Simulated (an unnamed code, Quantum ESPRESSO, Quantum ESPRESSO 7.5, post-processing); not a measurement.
**1T-MgF2, 1 layer in a field-effect set-up**

Wanted: induced charge and band edges of 1T-MgF2, 1 layer beside a charged plate.

Program: Quantum ESPRESSO 7.5. Level of theory: plane-wave DFT, LDA, GBRV ultrasoft pseudopotentials (geometry by the unnamed code with PAW datasets; geometry under PBE). Results are calculated unless marked as measured.

Report form: the programs' logs are mostly left out.

### Step 1. The starting structure

The cell holds 3 atoms: 2 F and 1 Mg. Its edges and angles: a = 3.100 Å, b = 3.100 Å, c = 23.789 Å, α = 90.0°, β = 90.0°, γ = 120.0°. It derives from MgF2. Vacuum lies along c.

This sheet is a model structure: its symmetry is held, and its stability is not tested here.

### Step 2. Geometry from the unnamed code

The geometry comes first, from a plane-wave PAW code, so that the later runs on this slab share one structure.

File input.yaml:

```yaml
crystal:
  lattice:
    - [3.1, 0.0, 0.0]
    - [-1.55, 2.6846787517, 0.0]
    - [0.0, 0.0, 23.788854382]
  atoms:
    - { symbol: F, position: [0.6666666667, 0.3333333333, 0.462401418] }
    - { symbol: Mg, position: [0.0, 0.0, 0.5] }
    - { symbol: F, position: [0.3333333333, 0.6666666667, 0.537598582] }
kpoints:
  mp_grid: { grid: [12, 12, 1] }
hamiltonian:
  xc: pbe
scf:
  occupations: { method: fermi_dirac, width: 0.05 }
  convergence: { dr2_threshold: 1.0e-08 }
efield:
  axis: 3
  dipole_correction: true
  ramp_position: 0.97
  ramp_width: 0.04
relax:
  f_tol: 0.01
  cell: { fix: [c, alpha, beta] }
output:
  write_potential: true
  write_density: true
  volumetric_format: npy
```

Command:

```console
$ dft run input.yaml --threads 4 --pin off --max-ram 8192MiB --backend cpu --events-out ev --progress --plain --runs-dir out
```

Elapsed: 6.1 s, on 4 threads of Arm Neoverse V2, shared host; peak memory 0.43 GiB; 21 s of CPU time.

Step by step:

| step | energy less that of the first step (eV) | largest force component (eV/Å) | pressure (GPa) | volume (Å³) |
| --- | --- | --- | --- | --- |
| 1 | 0.0000 | 0.5406 | 0.70 | 197.98 |
| 2 | -0.0221 | 0.2272 | 0.41 | 197.01 |
| 3 | -0.0274 | 0.0210 | 0.11 | 198.05 |
| 4 | -0.0271 | 0.0045 | 0.01 | 199.13 |
| 5* | -0.0280 | 0.0045 | 0.02 | 199.13 |

Relaxation steps marked * repeat the geometry before them on a plane-wave basis chosen anew for their cell, so energy and pressure can jump there.

| cell as run | before | after | change |
| --- | --- | --- | --- |
| a (Å) | 3.100 | 3.109 | +0.3 % |
| b (Å) | 3.100 | 3.109 | +0.3 % |

The atoms that moved most (Å, along periodic axes as changes of fractional coordinates times the final cell, across vacuum about the mean position):

| atom | dx | dy | dz | length |
| --- | --- | --- | --- | --- |
| F3 | 0.000 | 0.000 | 0.048 | 0.048 |
| F1 | 0.000 | 0.000 | -0.048 | 0.048 |

The relaxed structure:

```xyz
3
Lattice="3.1090 0.0000 0.0000 -1.5545 2.6925 0.0000 0.0000 0.0000 23.7889" Properties=species:S:1:pos:R:3
F     1.5545    0.8975   10.9515
Mg    0.0000    0.0000   11.8944
F     0.0000    1.7950   12.8373
```

Read from the output:

| Item | Value |
| --- | --- |
| free energy | -3545.2425 eV |
| Fermi energy | -3.976 eV |
| gap by band count | 7.439 eV |
| symmetry operations | 6 |
| dipole along the normal | 1.08e-6 e·Å |
| vacuum level at the upper face over a Fermi level inside the gap | 5.931 eV |
| vacuum level at the lower face over a Fermi level inside the gap | 5.931 eV |

### Step 3. Self-consistent run: neutral sheet, no gate

The neutral sheet is the reference for densities and bands.

Level of this step: plane-wave DFT, LDA, GBRV ultrasoft pseudopotentials (Quantum ESPRESSO 7.5).

File g0.in:

```
&control
  prefix = 'g0'
  outdir = './out'
  pseudo_dir = './pseudo'
  calculation = 'scf'
  tprnfor = .true.
  tefield = .true.
  dipfield = .true.
/
&system
  ibrav = 0
  nat = 3
  ntyp = 2
  ecutwfc = 40
  ecutrho = 200
  occupations = 'smearing'
  smearing = 'fd'
  degauss = 0.004
  edir = 3
  emaxpos = 0.231812
  eopreg = 0.01
  eamp = 0.0
  nbnd = 18
/
&electrons
  conv_thr = 1e-07
  mixing_beta = 0.4
  electron_maxstep = 120
  mixing_mode = 'local-TF'
/
ATOMIC_SPECIES
  F   18.9984  f_lda_v1.4.uspp.F.UPF
  Mg  24.3050  mg_lda_v1.4.uspp.F.UPF
CELL_PARAMETERS angstrom
  3.10897966764449 0.00000000000000 -0.00000000000000
  -1.55448983382225 2.69245537202943 0.00000000000000
  -0.00000000000000 0.00000000000000 23.78885438200000
ATOMIC_POSITIONS crystal
  F   0.666666666667 0.333333333333 0.460363033440
  Mg  -0.000000000000 0.000000000000 0.499999999119
  F   0.333333333333 0.666666666667 0.539636967441
K_POINTS automatic
  12 12 1 0 0 0
```

Command:

```console
$ OMP_NUM_THREADS=1 mpirun -n 4 pw.x -nk 4 -in g0.in > g0.out
```

Read from the output:

| Quantity | Value |
| --- | --- |
| free energy | -3028.8054 eV |
| Fermi energy | -2.484 eV |
| dipole along the normal | -1.87e-4 e·Å |
| valence top, on the run's zero | -8.182 eV |
| conduction bottom, on the run's zero | -0.9057 eV |
| gap by band count | 7.277 eV |

The run needed 14 iterations to bring the estimated error under 1e-07 Ry.

### Step 4. Valence density

The density shows how far the electrons spill into the vacuum.

File g0.rho.in:

```
&inputpp
  prefix = 'g0'
  outdir = './out'
  filplot = 'g0.rho.dat'
  plot_num = 0
/
```

Command:

```console
$ OMP_NUM_THREADS=1 mpirun -n 4 pp.x -in g0.rho.in > g0.rho.out
```

Numbers from this step:

- electrons by integration: 24.00 e

The valence density, planar mean oscillates, so the rows of the table below give means over windows of 1 Å about each position, cut where the curve ends. Its maxima inside the range that stand out by 2 % of the span (Å: e/Å³): 10.9: 1.09, 11.9: 1.87, 12.9: 1.09. Its minima: 11.5: 0.620, 12.3: 0.620.

Mean over planes. Valence density, planar mean against z; means over each step:

| z (Å) | valence density, planar mean (e/Å³) |
| --- | --- |
| 8 | 3.9e-5 |
| 9 | 0.00173 |
| 10 | 0.0985 |
| 11 | 0.823 |
| 12 | 1.16 |
| 13 | 0.739 |
| 14 | 0.0411 |
| 15 | 7.7e-4 |
| 16 | 1.8e-5 |

Valence density in the ca plane at fractional y = 0.000, with atoms of Mg within 0.2 Å of it. It is the smooth field of the valence electrons, not physical close to the nuclei.

Ten steps, logarithmic in the rise over the least value, from '0' (0 e/Å³) to '9' (29 e/Å³), each cell a mean:
```
00000000000000000000003884000000000000000000
00000000000000000000001221000000000000000000
00000000000000000000011001110000000000000000
00000000000000000000111101110000000000000000
00000000000000000000111001110000000000000000
00000000000000000000001111100000000000000000
00000000000000000000002563000000000000000000
00000000000000000000004996100000000000000000
```
Columns run along c (16.0 Å, from fractional 0.14 to 0.82 of the cell), rows up along a (3.1 Å). Atoms in or near the plane, at fractional coordinates: Mg at (0.50, 0.00).

### Step 5. Potential by pp.x

The neutral sheet's potential is written as the reference.

File g0.pot.in:

```
&inputpp
  prefix = 'g0'
  outdir = './out'
  filplot = 'g0.pot.dat'
  plot_num = 11
/
```

Command:

```console
$ OMP_NUM_THREADS=1 mpirun -n 4 pp.x -in g0.pot.in > g0.pot.out
```

### Step 6. Band structure: neutral sheet, no gate

The density is frozen and the levels are solved along a path.

g0.bands.in, as its differences from the input of step 3:

```diff
@@ -1,7 +1,6 @@
 &control
-  prefix = 'g0'
+  prefix = 'g0.bands'
   outdir = './out'
   pseudo_dir = './pseudo'
-  calculation = 'scf'
-  tprnfor = .true.
+  calculation = 'bands'
   tefield = .true.
@@ -41,3 +40,7 @@
   F   0.333333333333 0.666666666667 0.539636967441
-K_POINTS automatic
-  12 12 1 0 0 0
+K_POINTS crystal_b
+4
+  0.0000000000 0.0000000000 0.0000000000 14
+  0.5000000000 0.0000000000 0.0000000000 14
+  0.3333333333 0.3333333333 0.0000000000 14
+  0.0000000000 0.0000000000 0.0000000000 1
```

Command:

```console
$ cp -r out/g0.save out/g0.bands.save
$ cp out/g0.xml out/g0.bands.xml
$ OMP_NUM_THREADS=1 mpirun -n 4 pw.x -nk 4 -in g0.bands.in > g0.bands.out
```

This step gave:

| Quantity | Value |
| --- | --- |
| valence top, on the run's zero | -8.181 eV |
| conduction bottom, on the run's zero | -0.9068 eV |
| gap by band count | 7.274 eV |

Band numbers count within the set of bands kept for display. Electronic bands along the path, in eV, zero at the highest filled level of the SCF mesh; v1 is the highest filled band, c1 the lowest empty one:

| point | v4 | v3 | v2 | v1 |
| --- | --- | --- | --- | --- |
| Γ | -1.06 | -0.40 | -0.40 | -0.25 |
| halfway | -1.24 | -0.85 | -0.50 | -0.01 |
| M | -1.41 | -0.60 | -0.52 | -0.28 |
| halfway | -1.77 | -0.86 | -0.41 | -0.21 |
| K | -2.21 | -1.08 | -0.27 | -0.26 |
| halfway | -1.46 | -0.73 | -0.62 | 0.00 |
| Γ | -1.06 | -0.40 | -0.40 | -0.25 |

### Step 7. Self-consistent run: charge 0.0166 e against a gate

gate = .true. adds a charged plate at zgate that balances tot_charge; a barrier (block_1 to block_2, block_height) keeps the electrons off it, and dipfield leaves the far side free of field. Negative tot_charge adds electrons. The total energies that the log prints beside a gate are not used here.

g1.in, as its differences from the input of step 3:

```diff
@@ -1,3 +1,3 @@
 &control
-  prefix = 'g0'
+  prefix = 'g1'
   outdir = './out'
@@ -8,2 +8,3 @@
   dipfield = .true.
+  gate = .true.
 /
@@ -22,2 +23,8 @@
   eamp = 0.0
+  zgate = 0.243812
+  block = .true.
+  block_1 = 0.159739
+  block_2 = 0.327885
+  block_height = 2.0
+  tot_charge = 0.0166
   nbnd = 18
@@ -29,2 +36,3 @@
   mixing_mode = 'local-TF'
+  startingpot = 'file'
 /
```

Command:

```console
$ cp -r out/g0.save out/g1.save
$ OMP_NUM_THREADS=1 mpirun -n 4 pw.x -nk 4 -in g1.in > g1.out
```

Read from the output:

- Fermi energy: -8.121 eV

The run needed 11 iterations to bring the estimated error under 1e-07 Ry.

### Step 8. Valence density

File g1.rho.in:

```
&inputpp
  prefix = 'g1'
  outdir = './out'
  filplot = 'g1.rho.dat'
  plot_num = 0
/
```

Command:

```console
$ OMP_NUM_THREADS=1 mpirun -n 4 pp.x -in g1.rho.in > g1.rho.out
```

This step gave:

| Item | Value |
| --- | --- |
| electrons by integration | 23.98 e |

The density integrates to 23.983 electrons, as the 23.98 of the input ask.

### Step 9. Potential by pp.x

The potential should show the barrier, the kink at the plate, the step of the dipole correction and a flat far side.

File g1.pot.in:

```
&inputpp
  prefix = 'g1'
  outdir = './out'
  filplot = 'g1.pot.dat'
  plot_num = 11
/
```

Command:

```console
$ OMP_NUM_THREADS=1 mpirun -n 4 pp.x -in g1.pot.in > g1.pot.out
```

Electrostatic potential energy of an electron, with the sawtooth; zero at the Fermi level. The potential energy, planar mean by z:

| z (Å) | potential energy, planar mean (eV) |
| --- | --- |
| 0 | 9.83 |
| 1 | 9.83 |
| 2 | 9.83 |
| 3 | 9.83 |
| 4 | 31.4 |
| 5 | 37.0 |
| 6 | 38.8 |
| 7 | 38.4 |
| 8 | 10.8 |
| 9 | 10.5 |
| 10 | 9.58 |
| 11 | -2.98 |
| 12 | -6.25 |
| 13 | -0.626 |
| 14 | 9.58 |
| 15 | 9.82 |
| 16 | 9.83 |
| 17 | 9.83 |
| 18 | 9.83 |
| 19 | 9.83 |
| 20 | 9.83 |
| 21 | 9.83 |
| 22 | 9.83 |
| 23 | 9.83 |

### Step 10. Induced charge

The planar mean oscillates, so the rows of the table below give means over windows of 1 Å about each position, cut where the curve ends. Its maxima inside the range that stand out by 2 % of the span (Å: e/Å³): 10.9: 6.8e-5, 11.8: 8.4e-6, 12.8: 1.7e-4. Its minima: 10.4: -0.00141, 11.2: -6.6e-4, 12.4: -4.5e-4, 13.1: -4.3e-4.

Planar mean against z; means over each step:

z (Å), planar mean (e/Å³) and a bar from the least value:
```
        6    0.00000 ##############################
        7    0.00000 ##############################
        8   -0.00001 ##############################
        9   -0.00012 ##########################
       10   -0.00092 
       11   -0.00050 ##############
       12   -0.00019 ########################
       13   -0.00020 ########################
       14   -0.00005 ############################
       15    0.00000 ##############################
       16    0.00000 ##############################
```

Running integral, electrons below z against z:

| z (Å) | running integral, electrons below z (e/Å²) |
| --- | --- |
| 6 | -7.0e-9 |
| 7 | -2.0e-7 |
| 8 | -3.7e-6 |
| 9 | -4.0e-5 |
| 10 | -4.7e-4 |
| 11 | -0.00134 |
| 12 | -0.00158 |
| 13 | -0.00179 |
| 14 | -0.00198 |
| 15 | -0.00198 |
| 16 | -0.00198 |
| 17 | -0.00198 |
| 18 | -0.00198 |
| 19 | -0.00198 |
| 20 | -0.00198 |
| 21 | -0.00198 |
| 22 | -0.00198 |
| 23 | -0.00198 |

### Step 11. SCF with pw.x: charge 0.0499 e against a gate

g2.in, as its differences from the input of step 7:

```diff
@@ -1,3 +1,3 @@
 &control
-  prefix = 'g1'
+  prefix = 'g2'
   outdir = './out'
@@ -28,3 +28,3 @@
   block_height = 2.0
-  tot_charge = 0.0166
+  tot_charge = 0.0499
   nbnd = 18
```

Command:

```console
$ cp -r out/g1.save out/g2.save
$ OMP_NUM_THREADS=1 mpirun -n 4 pw.x -nk 4 -in g2.in > g2.out
```

Numbers from this step:

| Quantity | Value |
| --- | --- |
| Fermi energy | -8.461 eV |

### Step 12. Valence density

File g2.rho.in:

```
&inputpp
  prefix = 'g2'
  outdir = './out'
  filplot = 'g2.rho.dat'
  plot_num = 0
/
```

Command:

```console
$ OMP_NUM_THREADS=1 mpirun -n 4 pp.x -in g2.rho.in > g2.rho.out
```

Read from the output:

```
electrons by integration : 23.95 e
```

### Step 13. Electrostatic potential

plot_num = 11 writes the bare and Hartree potential. It leaves out exchange and correlation, which fade slowly, so it flattens close to the surface.

File g2.pot.in:

```
&inputpp
  prefix = 'g2'
  outdir = './out'
  filplot = 'g2.pot.dat'
  plot_num = 11
/
```

Command:

```console
$ OMP_NUM_THREADS=1 mpirun -n 4 pp.x -in g2.pot.in > g2.pot.out
```

### Step 14. Bands along a path: charge 0.0499 e against a gate

g2.bands.in, as its differences from the input of step 6:

```diff
@@ -1,3 +1,3 @@
 &control
-  prefix = 'g0.bands'
+  prefix = 'g2.bands'
   outdir = './out'
@@ -7,2 +7,3 @@
   dipfield = .true.
+  gate = .true.
 /
@@ -21,2 +22,8 @@
   eamp = 0.0
+  zgate = 0.243812
+  block = .true.
+  block_1 = 0.159739
+  block_2 = 0.327885
+  block_height = 2.0
+  tot_charge = 0.0499
   nbnd = 18
```

Command:

```console
$ cp -r out/g2.save out/g2.bands.save
$ cp out/g2.xml out/g2.bands.xml
$ OMP_NUM_THREADS=1 mpirun -n 4 pw.x -nk 4 -in g2.bands.in > g2.bands.out
```

Read from the output:

```
valence top, on the run's zero       : -8.598 eV
conduction bottom, on the run's zero : -1.218 eV
gap by band count                    : 7.381 eV
```

Band numbers count within the set of bands kept for display. The electronic bands at the labelled points (eV, zero at the Fermi level; # counts the bands kept):

| point | #3 | #4 | #5 | #6 |
| --- | --- | --- | --- | --- |
| Γ | -1.26 | -0.52 | -0.52 | -0.38 |
| halfway | -1.44 | -0.97 | -0.62 | -0.15 |
| M | -1.61 | -0.73 | -0.70 | -0.38 |
| halfway | -1.95 | -0.99 | -0.58 | -0.32 |
| K | -2.29 | -1.20 | -0.50 | -0.32 |
| halfway | -1.64 | -0.88 | -0.73 | -0.14 |
| Γ | -1.26 | -0.52 | -0.52 | -0.38 |

### Step 15. Induced charge

The planar mean oscillates, so the rows of the table below give means over windows of 1 Å about each position, cut where the curve ends. Its maxima inside the range that stand out by 2 % of the span (Å: e/Å³): 10.9: 3.7e-4, 11.8: -1.1e-4, 12.8: 3.2e-4. Its minima: 10.5: -0.00444, 11.2: -0.00218, 12.4: -0.00115, 13.1: -0.00106.

Table of planar mean by z; means over each step:

z (Å), planar mean (e/Å³) and a bar from the least value:
```
        6    0.00000 ##############################
        7    0.00000 ##############################
        8   -0.00002 ##############################
        9   -0.00032 ###########################
       10   -0.00279 
       11   -0.00163 ############
       12   -0.00057 ########################
       13   -0.00052 ########################
       14   -0.00012 #############################
       15    0.00000 ##############################
       16    0.00000 ##############################
```

Running integral, electrons below z against z:

| z (Å) | running integral, electrons below z (e/Å²) |
| --- | --- |
| 7 | -2.0e-7 |
| 8 | -5.1e-6 |
| 9 | -9.4e-5 |
| 10 | -0.00135 |
| 11 | -0.00407 |
| 12 | -0.00492 |
| 13 | -0.00549 |
| 14 | -0.00595 |
| 15 | -0.00596 |
| 16 | -0.00596 |
| 17 | -0.00596 |
| 18 | -0.00596 |
| 19 | -0.00596 |
| 20 | -0.00596 |
| 21 | -0.00596 |
| 22 | -0.00596 |
| 23 | -0.00596 |

### Step 16. Ground state: charge 0.0999 e against a gate

g3.in, as its differences from the input of step 11:

```diff
@@ -1,3 +1,3 @@
 &control
-  prefix = 'g2'
+  prefix = 'g3'
   outdir = './out'
@@ -28,3 +28,3 @@
   block_height = 2.0
-  tot_charge = 0.0499
+  tot_charge = 0.0999
   nbnd = 18
```

Command:

```console
$ cp -r out/g2.save out/g3.save
$ OMP_NUM_THREADS=1 mpirun -n 4 pw.x -nk 4 -in g3.in > g3.out
```

This step gave:

| Property | Result |
| --- | --- |
| Fermi energy | -8.942 eV |

### Step 17. Valence density

File g3.rho.in:

```
&inputpp
  prefix = 'g3'
  outdir = './out'
  filplot = 'g3.rho.dat'
  plot_num = 0
/
```

Command:

```console
$ OMP_NUM_THREADS=1 mpirun -n 4 pp.x -in g3.rho.in > g3.rho.out
```

Read from the output:

```
electrons by integration : 23.90 e
```

### Step 18. Potential by pp.x

File g3.pot.in:

```
&inputpp
  prefix = 'g3'
  outdir = './out'
  filplot = 'g3.pot.dat'
  plot_num = 11
/
```

Command:

```console
$ OMP_NUM_THREADS=1 mpirun -n 4 pp.x -in g3.pot.in > g3.pot.out
```

Each curve counts from the Fermi level of its own run.

The runs together. The potential energy by z:

| z (Å) | 2.0×10¹³ holes per cm² (eV) | 6.0×10¹³ holes per cm² (eV) | 1.19×10¹⁴ holes per cm² (eV) |
| --- | --- | --- | --- |
| 0 | 9.83 | 9.75 | 9.62 |
| 1 | 9.83 | 9.75 | 9.62 |
| 2 | 9.83 | 9.75 | 9.62 |
| 3 | 9.83 | 9.75 | 9.62 |
| 4 | 31.4 | 31.3 | 31.1 |
| 5 | 37.0 | 37.0 | 36.8 |
| 6 | 38.8 | 42.1 | 47.1 |
| 7 | 38.4 | 41.1 | 45.0 |
| 8 | 10.8 | 12.8 | 15.6 |
| 9 | 10.5 | 11.7 | 13.4 |
| 10 | 9.58 | 10.1 | 10.8 |
| 11 | -2.98 | -2.81 | -2.63 |
| 12 | -6.25 | -6.24 | -6.26 |
| 13 | -0.626 | -0.686 | -0.798 |
| 14 | 9.58 | 9.50 | 9.37 |
| 15 | 9.82 | 9.74 | 9.62 |
| 16 | 9.83 | 9.75 | 9.62 |
| 17 | 9.83 | 9.75 | 9.62 |
| 18 | 9.83 | 9.75 | 9.62 |
| 19 | 9.83 | 9.75 | 9.62 |
| 20 | 9.83 | 9.75 | 9.62 |
| 21 | 9.83 | 9.75 | 9.62 |
| 22 | 9.83 | 9.75 | 9.62 |
| 23 | 9.83 | 9.75 | 9.62 |

### Step 19. Band structure: charge 0.0999 e against a gate

g3.bands.in, as its differences from the input of step 14:

```diff
@@ -1,3 +1,3 @@
 &control
-  prefix = 'g2.bands'
+  prefix = 'g3.bands'
   outdir = './out'
@@ -27,3 +27,3 @@
   block_height = 2.0
-  tot_charge = 0.0499
+  tot_charge = 0.0999
   nbnd = 18
```

Command:

```console
$ cp -r out/g3.save out/g3.bands.save
$ cp out/g3.xml out/g3.bands.xml
$ OMP_NUM_THREADS=1 mpirun -n 4 pw.x -nk 4 -in g3.bands.in > g3.bands.out
```

Read from the output:

- valence top, on the run's zero: -9.044 eV
- conduction bottom, on the run's zero: -1.661 eV
- gap by band count: 7.383 eV

Band numbers count within the set of bands kept for display. Electronic bands along the path, in eV, zero at the Fermi level; # counts the bands kept:

| point | #3 | #4 | #5 | #6 |
| --- | --- | --- | --- | --- |
| Γ | -1.33 | -0.45 | -0.45 | -0.33 |
| halfway | -1.50 | -0.91 | -0.55 | -0.11 |
| M | -1.66 | -0.73 | -0.66 | -0.30 |
| halfway | -1.99 | -0.95 | -0.58 | -0.25 |
| K | -2.25 | -1.15 | -0.52 | -0.24 |
| halfway | -1.69 | -0.86 | -0.65 | -0.10 |
| Γ | -1.33 | -0.45 | -0.45 | -0.33 |

(Part 1 of 2 ends here.)

[Logs are printed without paths, hosts, clocks, repeated set-up lines and the standing remarks that a program may print on its own settings, such as how far it seeks lower states.]

[Hosts, paths, dates, database ids (printed as entryN), source tags and the programs' standing remarks are cut or masked in the printed files.]

[Maps of the electrostatic potential energy from the unnamed code leave out the sawtooth potential of an applied field or a dipole correction, so their vacuum need not be flat; planar profiles and work functions include it.]
